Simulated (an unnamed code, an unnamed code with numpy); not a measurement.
# CsCuF2 (invented, alpha-NaFeO2 type): hot electrons and the phonons, part 2 of 3

Wanted: frequencies and pressure of CsCuF2 (invented, alpha-NaFeO2 type) with hot electrons and cold ions. The cell was relaxed beforehand at this level; its volume lies 6.1 % under that of the starting entry.

unnamed code; DFT LDA, scalar-relativistic, plane waves, PAW.

So far. Step 5 (Self-consistent run, smearing width 0.3 eV, width 0.3 …): Against step 3 (now smearing width 0.3 eV and width 0.3 eV), the free energy moves by -10.7 meV an atom and the pressure goes from 0.00 to 0.37 GPa. The relaxed cell has a = 3.598, c = 16.664 Å (conventional setting).

### 6. Phonons, smearing width 0.3 eV, width 0.3 eV

The geometry of step 4 again, with the smearing width changed.

Input file input.yaml:

```yaml
crystal:
  lattice:
    - [1.7988006544, 1.038538042, 5.5547866468]
    - [-1.7988006544, 1.038538042, 5.5547866468]
    - [0.0, -2.077076084, 5.5547866468]
  atoms:
    - { symbol: Cs, position: [1.0, 0.0, 0.0] }
    - { symbol: Cu, position: [0.5, 0.5, 0.5] }
    - { symbol: F, position: [0.2183624404, 0.2183624404, 0.2183624404] }
    - { symbol: F, position: [0.7816375596, 0.7816375596, 0.7816375596] }
kpoints:
  mp_grid: { grid: [12, 12, 12] }
hamiltonian:
  xc: lda
scf:
  occupations: { method: fermi_dirac, width: 0.3 }
  n_extra_bands: 10
output:
  eigenvalues: true
phonons:
  method: dfpt
```

Run with:

```
$ dft run input.yaml --threads 4 --pin off --max-ram 8192MiB --backend cpu --events-out ev --progress --plain --runs-dir out
```

Numbers of over 12 decimals in the logs are rounded to 6 here.

The program printed:

```text
[...]
Crystal: 4 atoms, lattice volume = 62.262 Å³
Basis set: ecut = 420 eV, 1195 PW (Γ), exchange–correlation on 80×80×80 points (8 copies of the dense FFT grid, shifted against one another)
Bands: 31, of which v1, the nominal top of the filled ones, is band 21 counted from 1 (20 counted from 0)
Symmetry: 12 space group operations
k-points: 476 of 1728 (irreducible under 2 space group operations, time reversal used)
[...]
k-point 1: bands = [... 17 lower, 8.5454, 8.5515, 9.5796, 9.5902, 10.6592, 12.9776, 14.2973, 15.4809, ... 6 higher]
  k-point 2: bands = [... 17 lower, 8.5854, 8.6089, 9.4860, 9.5532, 11.2314, 13.0792, 14.0426, 16.0668, ... 6 higher]
  k-point 475: bands = [... 17 lower, 8.5701, 8.5849, 9.6337, 9.6337, 12.0127, 12.2666, 13.4877, 15.2412, ... 6 higher]
[...]
ASR residual: 1.272e-4 → 0.000e0 eV/Å²; symmetrization residual: 3.254e-6 eV/Å²
  ASR residual per site (eV/Å²): 1.27e-4 3.12e-5 4.02e-5 4.02e-5
[...]
[key lines of the parts left out:]
SCF converged after 13 iterations
Free energy (F): -13648.973028 eV
Fermi energy:    10.666392 eV
```

The job ended after 3 min (4 threads of Arm Neoverse V2, shared host; peak memory 2.7 GiB; 12 min of CPU time).

Against step 4 (now smearing width 0.3 eV and width 0.3 eV), the free energy moves by -10.7 meV an atom.

### 7. Ground state, smearing width 0.7 eV, width 0.7 eV

The geometry of step 5 again, with the smearing width changed.

input.yaml: that of step 6 with these lines changed.

```diff
@@ -15,7 +15,8 @@
 scf:
-  occupations: { method: fermi_dirac, width: 0.3 }
+  occupations: { method: fermi_dirac, width: 0.7 }
   n_extra_bands: 10
 output:
+  forces: true
+  stress: true
   eigenvalues: true
-phonons:
-  method: dfpt
+  populations: true
```

Wider smearing eases the sum over k-points of a metal but moves the result away from its zero-temperature value.

The program printed:

```text
[...]
Crystal: 4 atoms, lattice volume = 62.262 Å³
Basis set: ecut = 420 eV, 1195 PW (Γ), FFT grids on a1−a3, a2−a3, a3
Bands: 31, of which v1, the nominal top of the filled ones, is band 21 counted from 1 (20 counted from 0)
Symmetry: 12 space group operations
[...]
k-points: 189 of 1728
[...]
k-point 2: bands = [... 17 lower, 7.7425, 7.7631, 8.6230, 8.6908, 11.0205, 13.2043, 14.1648, 16.1621, ... 6 higher]
  k-point 188: bands = [... 17 lower, 7.7000, 7.8146, 8.7761, 8.7761, 11.7819, 12.4368, 13.4168, 15.4418, ... 6 higher]
--- Löwdin populations: 4 sites ---
  site symbol       q [e]
     0     Cs      8.1207
     1     Cu     18.2224
     2      F      7.6654
     3      F      7.6654
  spilling = 0.007768 (of n_electrons = 42.000000)
[key lines of the parts left out:]
SCF converged after 10 iterations
Free energy (F): -13649.547452 eV
Fermi energy:    10.534569 eV
P = ⅓ Tr σ = 1.9237 GPa (19.237 kbar)
```

Elapsed: 5.1 s, on 4 threads; peak memory 0.56 GiB.

Against step 5 (now smearing width 0.7 eV and width 0.7 eV), the free energy moves by -143.6 meV an atom and the pressure goes from 0.37 to 1.92 GPa. The largest force, 0.13 eV/Å, shows that the atoms would still move at this level, mesh and basis. At 1.9 GPa the cell is away from the equilibrium volume of this level: left free, it would expand.

### 8. Phonons, smearing width 0.7 eV, width 0.7 eV

The geometry of step 6 again, with the smearing width changed.

input.yaml: that of step 7 with these lines changed.

```diff
@@ -18,5 +18,4 @@
 output:
-  forces: true
-  stress: true
   eigenvalues: true
-  populations: true
+phonons:
+  method: dfpt
```

The program printed:

```text
[...]
Crystal: 4 atoms, lattice volume = 62.262 Å³
Basis set: ecut = 420 eV, 1195 PW (Γ), exchange–correlation on 80×80×80 points (8 copies of the dense FFT grid, shifted against one another)
Bands: 31, of which v1, the nominal top of the filled ones, is band 21 counted from 1 (20 counted from 0)
Symmetry: 12 space group operations
k-points: 476 of 1728 (irreducible under 2 space group operations, time reversal used)
[...]
k-point 1: bands = [... 17 lower, 7.6878, 7.7481, 8.7180, 8.7267, 10.4372, 13.1454, 14.3654, 15.6811, ... 6 higher]
  k-point 2: bands = [... 17 lower, 7.7424, 7.7631, 8.6229, 8.6908, 11.0205, 13.2043, 14.1648, 16.1621, ... 6 higher]
  k-point 475: bands = [... 17 lower, 7.7000, 7.8146, 8.7760, 8.7760, 11.7819, 12.4368, 13.4168, 15.4419, ... 6 higher]
[...]
ASR residual: 4.105e-4 → 0.000e0 eV/Å²; symmetrization residual: 3.904e-6 eV/Å²
  ASR residual per site (eV/Å²): 4.10e-4 1.91e-4 2.40e-4 2.40e-4
[...]
[key lines of the parts left out:]
SCF converged after 13 iterations
Free energy (F): -13649.547452 eV
Fermi energy:    10.534533 eV
```

It took 3.5 min on 4 threads; peak memory 2.8 GiB; 13 min of CPU time.

Against step 6 (now smearing width 0.7 eV and width 0.7 eV), the free energy moves by -143.6 meV an atom.

### 9. The series

This step: DFT LDA, scalar-relativistic, plane waves, PAW (unnamed code with numpy post-processing).

At the cell of the ground state; adiabatic phonons, no LO-TO term. Series, by row:

```tsv
Fermi-Dirac width x as an electron temperature (eV)	electron temperature (K)	pressure change (GPa)	gap between the band sets (eV)	Fermi level - valence top (eV)	largest force component (eV/Å)	highest Γ mode (cm⁻¹)	lowest optical Γ mode (cm⁻¹)	lowest mode off Γ (cm⁻¹)
0.05	580	0	0.6494	0.4396	2.00e-4	293.9	39.2	-
0.3	3481	0.372	0.791	1.033	0.0223	285.5	43.5	-
0.7	8123	1.923	1.417	1.758	0.1345	270.4	45.3	-
```

Table of frequency by Fermi-Dirac width x as an electron temperature:

```tsv
Fermi-Dirac width x as an electron temperature (eV)	highest Γ mode (cm⁻¹)	lowest optical Γ mode (cm⁻¹)
0.050	294	39.2
0.300	286	43.5
0.700	270	45.3
```

### 10. Dispersion with thermal carriers, carrier screening no

The reference: the carriers enter the force constants, but the long-range dipole term is left unscreened.

This step: DFT LDA, scalar-relativistic, plane waves, PAW (unnamed code).

input.yaml, the sections that differ from step 8:

```yaml
scf:
  occupations: { method: fermi_dirac, width: 0.45 }
  n_extra_bands: 10
phonons:
  method: dfpt
  qmesh: [2, 2, 2]
  temperatures: { t_max: 1000, t_step: 50 }
  qpath:
    path:
      - [[0.0, 0.0, 0.0], [0.5, 0.5, 0.5], [0.81002996, 0.18997004, 0.5]]
      - [[0.5, -0.18997004, 0.18997004], [0.5, 0.0, 0.0], [0.0, 0.0, 0.0], [0.34498502, -0.34498502, 0.0]]
      - [[0.65501498, 0.0, 0.34498502], [0.5, 0.0, 0.5], [0.0, 0.0, 0.0]]
    npoints: 10
# crystal, kpoints, hamiltonian, output: as in step 8
```

The program printed:

```text
Warning: phonons: the dynamical matrix that this run interpolates holds no multipole term above the dipole-dipole one, and a site of this crystal is no centre of inversion, so its interpolated transverse optical and acoustic branches and sound speeds can stay off near Gamma, and the density of states and the thermodynamics with them. What a run solves at a wave vector of phonons.qpoints, Gamma apart, where the deck admits one, is free of this, and under fd what a larger phonons.supercell samples
[...]
Crystal: 4 atoms, lattice volume = 62.262 Å³
Basis set: ecut = 420 eV, 1195 PW (Γ), exchange–correlation on 80×80×80 points (8 copies of the dense FFT grid, shifted against one another)
Bands: 31, of which v1, the nominal top of the filled ones, is band 21 counted from 1 (20 counted from 0)
Symmetry: 12 space group operations
k-points: 189 of 1728
[...]
SCF iter   1: F=—  HF=-13649.220058 eV  |F-HF|=—  |Δ(HF+E_count)|=         —  Δρ=4.05e-2  dr2=7.12e-1  ethr=1.77e-3  ⟨swp⟩=7.0  Hψ=27127  notcnv=0
[...]
SCF iter  13: F=-13649.101818 eV  HF=-13649.101818 eV  |F-HF|=3.64e-12  |Δ(HF+E_count)|=  1.82e-12  Δρ=6.31e-8  dr2=1.76e-12  ethr=1.00e-12  ⟨swp⟩=5.1  Hψ=21294  notcnv=0
SCF 1 converged in 13 iterations: F = -13649.101818 eV  dr2 = 1.76e-12
[...]
SCF iter   8: F=-13649.101818 eV  HF=-13649.101818 eV  |F-HF|=3.64e-12  |Δ(HF+E_count)|=  1.82e-12  Δρ=1.20e-8  dr2=4.82e-14  ethr=1.00e-12  ⟨swp⟩=1.2  Hψ=13237  notcnv=0
SCF 2 converged in 8 iterations: F = -13649.101818 eV  dr2 = 4.82e-14
k-points: 476 of 1728 (irreducible under 2 space group operations, time reversal used)
[...]
SCF iter  10: F=-13648.930365 eV  HF=-13648.930365 eV  |F-HF|=1.82e-12  |Δ(HF+E_count)|=  7.09e-11  Δρ=1.78e-7  dr2=1.76e-11  ethr=1.00e-12  ⟨swp⟩=9.4  Hψ=83074  notcnv=0
SCF 3 converged in 10 iterations: F = -13648.930365 eV  dr2 = 1.76e-11
[...]
NSCF: frozen V_eff on 5 k-points
DFPT response loops at Γ: preconditioner auto → Resta (q_TF=auto, 2.555 Å⁻¹)  ε∞=9.6 (no band partly filled); β = 1.00, the filter's whole step (`scf.mixing.beta` (0.50) is not read by the response loops at its default; to damp them type it under 1.00, their step now; it binds the ground state too); Broyden in place of MSR1
[...]
DFPT response loops at q = (0, 0, 0) (fractional): preconditioner auto → Kerker (q_TF=auto, 2.555 Å⁻¹) (partly filled bands, converged f_vac=0.000); β = 1.00, the filter's whole step (`scf.mixing.beta` (0.50) is not read by the response loops under this deck's `scf.mixing.preconditioner`; to damp them name `kerker` or `kerker_dos`, under which they read `scf.mixing.beta`, and type it under 1.00, their step now; both keys bind the ground state too); Broyden in place of MSR1
[...]
SCF converged after 13 iterations
Free energy (F): -13649.101818 eV
[...]
Internal energy: -13648.559394 eV  (E = F + TS)
E sigma→0 (E₀):  -13648.830606 eV
Entropy (-TS):   -0.542424 eV (-135.606 meV/atom)
Fermi energy:    10.653199 eV
[...]
--- Band table (eV; the first three rows and the last of 189) ---
  k-point 0: bands = [... 17 lower, 8.2455, 8.2455, 9.3087, 9.3087, 10.3463, 12.7937, 15.1299, 15.3446, ... 6 higher]
  k-point 1: bands = [... 17 lower, 8.2680, 8.2680, 9.2849, 9.2948, 10.5844, 13.0335, 14.3235, 15.5486, ... 6 higher]
  k-point 2: bands = [... 17 lower, 8.3109, 8.3240, 9.1909, 9.2581, 11.1611, 13.1225, 14.0843, 16.0988, ... 6 higher]
  k-point 188: bands = [... 17 lower, 8.2843, 8.3382, 9.3401, 9.3401, 11.9361, 12.3247, 13.4643, 15.3095, ... 6 higher]
--- Phonons (Γ-DFPT): 6 representative perturbations + reference (Σ response iterations 22) ---
  ASR residual: 2.789e-4 → 0.000e0 eV/Å²; symmetrization residual: 3.768e-6 eV/Å²
  ASR residual per site (eV/Å²): 2.79e-4 4.98e-5 1.97e-4 1.97e-4
[...]
Unit cell's response to a homogeneous field, on a k mesh of 12×12×12: 2 representative field directions (Σ response iterations 17)
  ε∞ (high-frequency dielectric tensor):
        3.853310     0.000000     0.000000
        0.000000     3.853310     0.000000
       -0.000000     0.000000     4.139313
  ε⁰ (static dielectric tensor): not given — the deck does not say what the cell's rigid motions are, and on a molecule in a box or a wire the rigid rotations would enter the sum over the modes at Γ. For a crystal or a slab, whose only rigid motions are the translations, set phonons.rigid_motions: translations.
  Born effective charges Z* (e; rows j = field, columns β = displacement):
    site 0:
         1.28463    0.00000   -0.00000
         0.00000    1.28463    0.00000
         0.00000    0.00000    2.05817
    site 1:
         1.60298    0.00000   -0.00000
         0.00000    1.60298    0.00000
         0.00000    0.00000    0.35520
    site 2:
        -1.44380    0.00000    0.00000
         0.00000   -1.44380   -0.00000
         0.00000   -0.00000   -1.20668
    site 3:
        -1.44380    0.00000    0.00000
         0.00000   -1.44380   -0.00000
         0.00000   -0.00000   -1.20668
  Z* charge neutrality: 1.431e-5 e pre-enforcement
  k-mesh period / interband length: 43.2 Å / 1.37 Å = 31.58 at k = (0.0833, 0.1667, 0.1667), direct gap 1.073 eV — 14 or more, which is no proof of convergence
  optical modes at Γ without the LO–TO term, one row a degenerate level:
      ω (cm⁻¹)  modes    IR ((D/Å)²/amu)
         46.29      2             2.4561
        115.37      1             0.1747
        126.94      2            10.1082
        127.32      2             0.0000
        156.80      1             4.1428
        278.28      1             0.0000
  optical modes at Γ + LO–TO along q̂ = [1.0000, 0.0000, 0.0000]:
      ω (cm⁻¹)  modes    IR ((D/Å)²/amu)
         46.29      1             1.2281
         66.33      1             0.0455
        115.37      1             0.1747
        126.94      1             5.0541
        127.32      2             0.0000
        156.80      1             4.1428
        264.01      1             6.2366
        278.28      1             0.0000
  optical modes at Γ + LO–TO along q̂ = [0.0000, 1.0000, 0.0000]:
      ω (cm⁻¹)  modes    IR ((D/Å)²/amu)
         46.29      1             1.2281
         66.33      1             0.0455
        115.37      1             0.1747
        126.94      1             5.0541
        127.32      2             0.0000
        156.80      1             4.1428
        264.01      1             6.2366
        278.28      1             0.0000
  optical modes at Γ + LO–TO along q̂ = [0.0000, 0.0000, 1.0000]:
      ω (cm⁻¹)  modes    IR ((D/Å)²/amu)
         46.29      2             2.4561
        116.88      1             0.0100
        126.94      2            10.1082
        127.32      2             0.0000
        244.88      1             4.3076
        278.28      1             0.0000
--- Phonons (arbitrary-q DFPT): 4 irreducible q on the 2×2×2 mesh ---
  q = [0.0000, 0.0000, 0.0000] (star 1, of the zone-centre solve; hermiticity 1.78e-6, symmetrization 2.13e-12): -0.00 0.00 0.00 46.29 46.29 115.37 126.94 126.94 127.32 127.32 156.80 278.28
  q = [0.0000, 0.0000, -0.5000] (star 3, 9 solved perturbations on 476 of 1728 k-point pairs; hermiticity 2.62e-5, symmetrization 8.69e-6): -103.07 52.70 53.70 54.41 86.55 100.07 123.89 152.03 157.69 221.80 245.63 262.19
  q = [0.0000, -0.5000, -0.5000] (star 3, 6 solved perturbations in 4032 linear systems a pass and spin channel, the states on 868 of 1728 k-point pairs; hermiticity 1.75e-4, symmetrization 5.75e-5): -68.39 -65.88 47.44 75.63 78.63 113.69 134.52 134.63 145.10 218.80 258.00 260.48
[...]
sum rule: each row above includes the acoustic sum rule's correction from the zone centre's row sums; it moved no ω² by more than (1.68 cm⁻¹)²
  mesh force constants: q→R imaginary residual 8.36e-18; ASR residual 2.789e-4 → 0.000e0 eV/Å²; symmetrization residual 4.441e-15 eV/Å²
  interpolated dispersion: 74 rows × 12 modes
  density of states and harmonic sums: on the 20×20×20 q-mesh, interpolated from the force constants of a 2×2×2 supercell (with the dipole–dipole term)
  largest difference from the sums on the solved wave vectors: F 1.02e-2 eV, S 9.97e-6 and C_V 6.77e-6 eV/K
  zero-point energy: 0.089204 eV/cell   skipped modes (ω ≤ 0): 1133, of them read as no rigid motion or as one in doubt: 1130 (1.497e0 modes/cell left out, lowest -103.07 cm⁻¹)   left out of the sums: 1.25e-1 of the cell's modes: C_V's classical limit lies that fraction below 3 k_B per atom; for a crystal, a wire or a layer, F and S can be off by more, and a phonons.interpolated_qmesh denser along its periods is the remedy for the sampling
```

Elapsed: 15 min, on 4 threads; peak memory 4.1 GiB.

This step gave:

```yaml
free_energy: -13649.1018 eV
energy_at_zero_smearing: -13648.8306 eV
smearing_term_ts: 0.5424 eV
energy_per_atom: -3412.2077 eV
eps_static_absent: rigid_motions_undeclared
lowest_on_path: -103.1 cm⁻¹
zero_point_energy: 0.08920 eV/cell
unstable_on_mesh: yes
share_imaginary: 0.1246
highest_frequency: 284.8 cm⁻¹
mean_frequency: 137 cm⁻¹
```

ε∞:

```
3.85 0.00 0.00
0.00 3.85 0.00
0.00 0.00 4.14
```

Born charge (rows field, columns displacement) (e), principal values of the symmetric part by kind of site:

```tsv
atom	atoms with these values	low	middle	high	mean
Cs1	1	1.28	1.28	2.06	1.54
Cu2	1	0.36	1.60	1.60	1.19
F3	2	-1.44	-1.44	-1.21	-1.36
```

In full for F3:

```
-1.44  0.00  0.00
 0.00 -1.44  0.00
 0.00  0.00 -1.21
```

LO-TO term included. The phonon branches at the labelled points (cm⁻¹):

```tsv
point	branch 1	branch 2	branch 3	branch 4	branch 9	branch 10	branch 11	branch 12
Γ	0	0	0	46	127	127	245	278
halfway	17	17	44	44	128	128	228	268
T	28	28	39	39	129	129	207	257
halfway	-22	3	49	61	138	194	231	270
H2	-62	-56	74	96	137	237	246	252
jump to H0	-62	-56	74	96	137	237	246	252
halfway	-79	-24	68	87	146	232	246	256
L	-103	53	54	54	158	222	246	262
halfway	-60	37	47	52	183	202	218	280
Γ	0	0	0	46	127	156	263	278
halfway	-66	40	66	82	162	219	223	278
S0	-64	-53	74	93	140	238	249	249
jump to S2	-64	-53	74	93	140	238	249	249
halfway	-66	-60	60	86	140	225	255	257
F	-68	-66	47	76	145	219	258	260
halfway	-47	-22	48	85	166	184	240	281
Γ	0	0	0	46	127	154	261	278
```

Tetrahedra on 20 20 20, mean over bins of 5 cm⁻¹. The phonon density of states by wavenumber; read off at these points:

```tsv
wavenumber (cm⁻¹)	phonon density of states (1/cm⁻¹/cell)
-102	8.2e-4
-88	0.00719
-78	0.0123
-62	0.0372
-48	0.0205
-38	0.0163
-22	0.0106
-8	0.00577
8	0.00617
18	0.0101
32	0.0186
48	0.0613
58	0.0373
72	0.0525
88	0.0743
98	0.0827
112	0.0479
122	0.0660
128	0.0515
138	0.0774
152	0.0323
168	0.0115
178	0.00783
192	0.00818
208	0.0152
222	0.0413
232	0.0379
248	0.0415
262	0.0420
268	0.0457
272	0.0414
288	1.9e-4
```

Harmonic. Thermo, by row:

```tsv
T (K)	F_vib (meV/atom)	S (J/mol-atom/K)	C_V (J/mol-atom/K)
0	22.3	0	0
50	21.25	5.677	9.002
100	16.02	14.3	15.69
150	6.73	21.27	18.51
200	-5.77	26.8	19.81
250	-20.86	31.3	20.49
300	-38.08	35.07	20.88
350	-57.12	38.31	21.12
400	-77.72	41.14	21.28
450	-99.7	43.65	21.39
500	-122.9	45.91	21.48
550	-147.2	47.96	21.54
600	-172.6	49.84	21.58
650	-198.9	51.56	21.62
700	-226	53.17	21.65
750	-254	54.66	21.67
800	-282.6	56.06	21.69
850	-312.1	57.38	21.71
900	-342.1	58.62	21.72
950	-372.8	59.79	21.73
1000	-404.1	60.91	21.74
```

The C_V, S by temperature; values in J/mol-atom/K:

```tsv
temperature (K)	C_V	S
0	0	0
50	9.00	5.68
100	15.7	14.3
150	18.5	21.3
200	19.8	26.8
250	20.5	31.3
300	20.9	35.1
350	21.1	38.3
400	21.3	41.1
450	21.4	43.7
500	21.5	45.9
550	21.5	48.0
600	21.6	49.8
650	21.6	51.6
700	21.6	53.2
750	21.7	54.7
800	21.7	56.1
850	21.7	57.4
900	21.7	58.6
950	21.7	59.8
1000	21.7	60.9
```

No LO-TO term; unit eigenvectors of the mass-weighted matrix. Modes at Γ, with each element's share of the kinetic energy:

```tsv
mode	frequency (cm⁻¹)	symmetry	Cs %	Cu %	F %
1	0.0	-	57	27	16
2	0.0	-	57	27	16
3	0.0	-	57	27	16
4	46.3	Eu	22	73	6
5	46.3	Eu	22	73	6
6	115.4	A2u	18	72	10
7	126.9	-	22	0	78
8	126.9	-	22	0	78
9	127.3	-	0	0	100
10	127.3	-	0	0	100
11	156.8	A2u	26	0	74
12	278.3	A1g	0	0	100
```

Displacements in mode 5 (46.3 cm⁻¹), the largest set to 1:
```
Cs1  0.01 -0.38  0.00
Cu2 -0.02  1.00  0.00
F3   0.01 -0.36  0.00
F4   0.01 -0.36  0.00
```

Displacements in mode 7 (126.9 cm⁻¹), the largest set to 1:
```
Cs1 -0.28 -0.15  0.00
Cu2 -0.01  0.00  0.00
F3   1.00  0.51  0.00
F4   1.00  0.51  0.00
```

Lowest modes at the softest wavevector of the mesh; phase exp(i q.(R + tau)). Modes at q = (0.000, 0.000, 0.500), with each element's share of the kinetic energy (negative means imaginary):

```tsv
mode	frequency (cm⁻¹)	Cs %	Cu %	F %
1	-103.1	15	0	85
2	52.7	0	100	0
3	53.7	0	89	11
4	54.4	78	0	22
5	86.6	64	0	36
6	100.1	85	0	15
```

Displacements in mode 1 (-103.1 cm⁻¹), the largest set to 1, in the home cell:
```
Cs1  0.23  0.00  0.00
Cu2  0.00  0.00  0.00
F3   1.00  0.00  0.00
F4  -1.00  0.00  0.00
```

Displacements in mode 4 (54.4 cm⁻¹), the largest set to 1, in the home cell:
```
Cs1  0.00 -0.33  1.00
Cu2  0.00  0.00  0.00
F3   0.00  0.79 -0.67
F4   0.00 -0.79  0.67
```

[end of part 2 of 3]

[Launcher and loader lines and one remark on files are left out of these logs.]

[Logs are printed without paths, hosts, clocks, repeated set-up lines and the standing remarks that a program may print on its own settings, such as how far it seeks lower states.]

[Hosts, paths, dates, database ids (printed as entryN), source tags and the programs' standing remarks are cut or masked in the printed files.]
